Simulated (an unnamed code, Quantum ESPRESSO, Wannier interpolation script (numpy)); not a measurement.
# Turning the moments of 1 ML Ni on Pt(111), fcc site, 1 substrate layers, part 2 of 2

The moments of 1 ML Ni on Pt(111), fcc site, 1 substrate layers are set along different axes. Does the Hall vector follow them, and does its size change?

unnamed code; PBE, plane waves, spinors with spin–orbit coupling; Wannier interpolation.

So far. Step 4 (Berry-phase sums): On the meshes from coarse to fine the spin Hall component z:xy at 300 K reads 1.800, 1.800 and 1.800 (hbar/e) e²/h. The last step changes it by under 1 %, so at the Fermi energy the sum has settled for this model. Step 5 (The state with spin–orbit coupling, the unnamed code): The run ends ferromagnetic, in the typed pattern.

## 6. Wannier functions

Level of this step: PBE plane-wave DFT on spinors with spin-orbit coupling, norm-conserving fully relativistic potentials; Wannier functions (unnamed code).

The Wannier step is made anew for this run.

Trial orbitals: Pt 6s, Pt 6p, Pt 5d, Ni 4s, Ni 4p and Ni 3d (36 spinor functions). The windows are counted from the Fermi energy of the run before: outer to 38.0 eV above it, frozen to 3.0 eV.

The input, input.yaml:

```yaml
crystal:
  lattice:
    - [2.773131, 0.0, 0.0]
    - [-1.386566, 2.401602, 0.0]
    - [0.0, 0.0, 16.082169]
  atoms:
    - { symbol: Pt, position: [0.0, 0.0, 0.435265] }
    - { symbol: Ni, position: [0.666667, 0.333333, 0.564735], spin: 1.0, spin_axis: [1.0, 0.0, 0.0] }
kpoints:
  mp_grid: { grid: [9, 9, 1] }
scf:
  occupations: { method: fermi_dirac, width: 0.05 }
  n_extra_bands: 18
  max_iter: 120
hamiltonian:
  xc: pbe
  pseudopotentials: { kind: nc_fr }
magnetization:
  noncollinear: true
  spin_orbit: true
basis:
  ecutwfc: 1070.0
checkpoint:
  read: ck
  post_process_only: true
output:
  wannier:
    kmesh: [6, 6, 1]
    projections:
      - { species: Pt, l: s, shell: 6 }
      - { species: Pt, l: p, shell: 6 }
      - { species: Pt, l: d, shell: 5 }
      - { species: Ni, l: s, shell: 4 }
      - { species: Ni, l: p, shell: 4 }
      - { species: Ni, l: d, shell: 3 }
    seedname: w
    disentanglement:
      window: [-6.78, 39.37]
      frozen_window: [-6.78, 4.37]
      conv_tol: 1.0e-07
      mix: 0.5
    minimise: true
    conv_tol: 1.0e-05
    max_iter: 1500
    write_tb: true
    ahc: { kmesh: [18, 18, 1], sigma_tolerance_s_per_cm: 25.0 }
```

Run with:

```sh
$ dft run input.yaml --threads 2 --pin off --max-ram 6144MiB --backend cpu --events-out ev --progress --plain --runs-dir out
```

Numbers of over 12 decimals in the logs are rounded to 6 here.

The log of the run:

```text
[...]
Pt: the file doesn't list 6p, so it is added from the neutral free atom
Ni: the file doesn't list 4p, so it is added from the neutral free atom
[...]
Crystal: 2 atoms, lattice volume = 107.107 Å³
Basis set: ecut = 1070 eV, 8599 PW (Γ)
Bands: 54, of which v1, the nominal top of the filled ones, is band 36 counted from 1 (35 counted from 0)
Symmetry: 2 space group operations
[...]
--- Band table (eV; the first three rows and the last of 45) ---
  k-point 0: bands = [... 32 lower, 0.2359, 0.4638, 0.7159, 0.7223, 0.9388, 0.9454, 1.5934, 1.5946, ... 14 higher]
  k-point 1: bands = [... 32 lower, 0.2309, 0.4463, 0.6274, 0.8152, 0.8343, 1.0228, 1.1929, 1.5810, ... 14 higher]
  k-point 2: bands = [... 32 lower, 0.1799, 0.3129, 0.7238, 0.8906, 0.9620, 1.2975, 1.6451, 1.8189, ... 14 higher]
  k-point 44: bands = [... 32 lower, 0.6447, 1.0419, 1.1745, 1.5935, 2.0920, 2.3995, 3.7627, 4.0123, ... 14 higher]
[...]
[key lines of the parts left out:]
Magnetization: |M| = 1.0794 μB,  M = (+1.0794, +0.0000, -0.0000) μB
Free energy (F): -8123.377805 eV
Fermi energy:    1.370957 eV
```

It took 16 min on 2 threads of Arm Neoverse V2, shared host; peak memory 3.1 GiB.

Numbers from this step:

| Property | Result |
| --- | --- |
| gauge-invariant spread | 27.31 Å² |
| total spread | 34.48 Å² |
| line searches of the spread | 113 |
| subspace iterations | 357 |
| mean miss of frozen states between mesh points | 0.01316 eV |

The run warns that some states missed the solver's threshold; the test on the path below shows whether that reached the model.

## 7. Sums over the zone

The script again builds its own model from the overlaps and sums it.

The input, berry.in:

```
seed = w
model = projections
fermi_energy = 1.37096
temperature = 300
threads = 2
electrons = 20
moments = 0.191 0.000 -0.000  0.871 0.000 -0.000
meshes = 54 54 1  108 108 1  162 162 1
reduce_mesh = true
outer_window = -6.78 39.30
frozen_window = -6.78 4.37
subspace_iterations = 15
spread_steps = 150
start = atomic
l_leaves_out = 2 5  # p shells of the metals
broadening = 0.1
plane = -0.5 -0.5 -0.0  1 0 0  0 1 0
plane_points = 61
node_window = 0.2
node_mesh = 14
tight_binding_limit = true
bands_file = bands.tsv
path = 0 0 0  0.49999997 -7.91e-08 0  0.33333331 0.33333327 0  0 0 0
check_window = 1.5
```

Run with:

```sh
$ python berry.py berry.in
```

The log of the run:

```text
Wannier interpolation of Berry-phase quantities

 bands 172, functions 36, k-points 36 (6 6 1), neighbours 8
 states in the outer window: 120 to 154; frozen: 20 to 26
 subspace: Omega_I = 27.2569 A^2 after 15 iterations; least singular value of the projections 6.92e-02; spread descent 150 steps; share on the trial orbitals 0.9651
 total spread 34.4173 A^2
   n      centre (A)                     spread (A^2)
   1    0.0430   -0.0391    7.2075     0.8624
   2   -0.0430   -0.0391    7.2075     0.8624
   3    0.1848   -0.1268    5.9560     1.3323
   4   -0.1848   -0.1268    5.9560     1.3323
   5   -0.3958    0.0511    6.5777     1.2076
   6    0.3958    0.0511    6.5777     1.2076
[...]
sums are averaged over 2 operations of the point group (0 with time reversal)
 Fermi level of the model for 20 electrons at 300 K: 1.3837 eV (+13 meV from the typed one)

 bands on the path within 1.5 eV of the Fermi level: miss against the run's own, r.m.s. 10.1 meV, largest 126 meV (932 levels)
 model ready after 17 s

 anomalous Hall conductivity at the Fermi level (S/cm)
   mesh            T = 0: yz          zx          xy    |  T: yz          zx          xy       seconds   points summed
   54   54    1         35.3         0.0         0.0  |        30.1         0.0         0.0       3.4      2916
  108  108    1         32.3         0.0         0.0  |        30.1         0.0         0.0       7.0      6156
  162  162    1         32.0         0.0         0.0  |        31.3         0.0         0.0      15.4     13608
 mesh 54 54 1: spin Hall z:xy x:yz y:zx      15.4      34.4     -15.2; orbital     949.8    -362.0     351.5; Nernst  -0.066   0.000   0.000
 mesh 108 108 1: spin Hall z:xy x:yz y:zx      14.3      34.7     -14.1; orbital     957.3    -362.0     358.1; Nernst  -0.069   0.000   0.000
 mesh 162 162 1: spin Hall z:xy x:yz y:zx      10.9      34.7     -14.2; orbital     955.0    -362.1     358.7; Nernst  -0.086   0.000   0.000
 without the off-diagonal position elements, mesh 108 108 1, at T:        28.2         0.0         0.0
 largest part removed by the averaging on the shifted mesh 54 54 1 (noise of model and mesh): ahc 26, shc 10, ohc 14

 at the Fermi level, T = 300 K: states below 20.000, density of states 2.860 /eV a cell
 anomalous Nernst conductivity yz zx xy (A/(m K)):    -0.086     0.000     0.000
 plasma energies xx yy zz (eV):    3.193    3.209    0.000
 spin moment of the model (muB):    1.130    0.000    0.000
 orbital moment about the atoms (muB):   0.1906   0.0000   0.0000
 spin Hall conductivity ((hbar/e) S/cm); rows current, columns field
   x       -44.2        0.0        0.0
             0.0      -29.5       34.7
             0.0      -11.7        0.1
   y         0.0      107.0      -14.8
            84.5        0.0        0.0
           -14.2        0.0        0.0
   z         0.0       10.9       -2.3
          -226.2        0.0        0.0
            17.9        0.0        0.0
 orbital (atom-centred) Hall conductivity ((hbar/e) S/cm); rows current, columns field
   x       -28.6        0.0        0.0
             0.0       -8.9     -362.1
             0.0     -335.1       -2.5
   y         0.0      -35.6      366.6
           -16.2        0.0        0.0
           358.7        0.0        0.0
   z         0.0      955.0        0.5
          -993.4        0.0        0.0
             8.2        0.0        0.0
 Berry curvature dipole D_ab:   0.0000   0.0034  -0.0120   0.0022   0.0000   0.0000   0.0000   0.0000   0.0000

[...]
curvature map on 61 x 61 points: largest |Omega| x y z (A^2)       15.9       14.4      155.8

 touching points of neighbouring bands within 0.2 eV: 1 found (0 s; the search isn't exhaustive)
    k (fractional)              lower band  E-EF (eV)  Chern number
   0.0000   0.3973   0.0000       18      -0.176 line or unresolved

 done after 51 s
```

Run time: 51 s. Hardware: 2 threads; peak memory 0.67 GiB.

The model follows the run's bands within 1.5 eV of the Fermi energy to 10 meV r.m.s. and 126 meV at worst, inside the 50 and 400 meV that were set as limits.

The magnetic point group allows no Hall current in the plane, so the Hall and Nernst sums vanish at every filling.

## 8. Side by side

| run | Hall conductance, xy (e²/h) | Nernst conductance, xy (nA/K) | miss along the path near the Fermi energy, r.m.s. (eV) | core-minutes |
| --- | --- | --- | --- | --- |
| spin along (0.00, 0.00, 1.00) | 1.50 | -2.56 | 0.00977 | 24 |
| spin along (1.00, 0.00, 0.00) | 0 | 0 | 0.0101 | 43 |

## 9. Results

```json
{
 "Hall conductance, xy, spin along (0.00, 0.00, 1.00)": "1.50 e²/h",
 "Hall conductance, xy, spin along (1.00, 0.00, 0.00)": "0 e²/h"
}
```

What this shows: The sheet's Hall conductance is 1.50 e²/h with the spin along the normal and 0 e²/h with it in the plane, where the symmetry of this direction forbids it at every filling. The key l_leaves_out is set in some of the runs alone, so the orbital Hall values in their logs rest on different operators. The free energy is lowest for spin along (1.00, 0.00, 0.00), by 1.8 meV a cell; on these meshes that difference is a rough guide at best. Only the intrinsic part is computed; wherever there are carriers, scattering adds side-jump and skew parts of either sign. The typed magnetic state was kept; it was not shown to be the lowest, and a real sample may order otherwise. The atoms were not relaxed.

[Logs and program files are shortened in this print: banners, set-up blocks, solver, clock and traceback lines can be left out without a mark of their own.]

[Logs are printed without paths, hosts, clocks, repeated set-up lines and the standing remarks that a program may print on its own settings, such as how far it seeks lower states.]

[Hosts, paths, dates, database ids (printed as entryN), source tags and the programs' standing remarks are cut or masked in the printed files.]

[Where a cell is said to come from a database of computed structures, the database is the Materials Project.]

[Lattice constants of own cells that a recipe calls measured were typed without a cited source.]

[This study's Quantum ESPRESSO runs used version 7.5.]
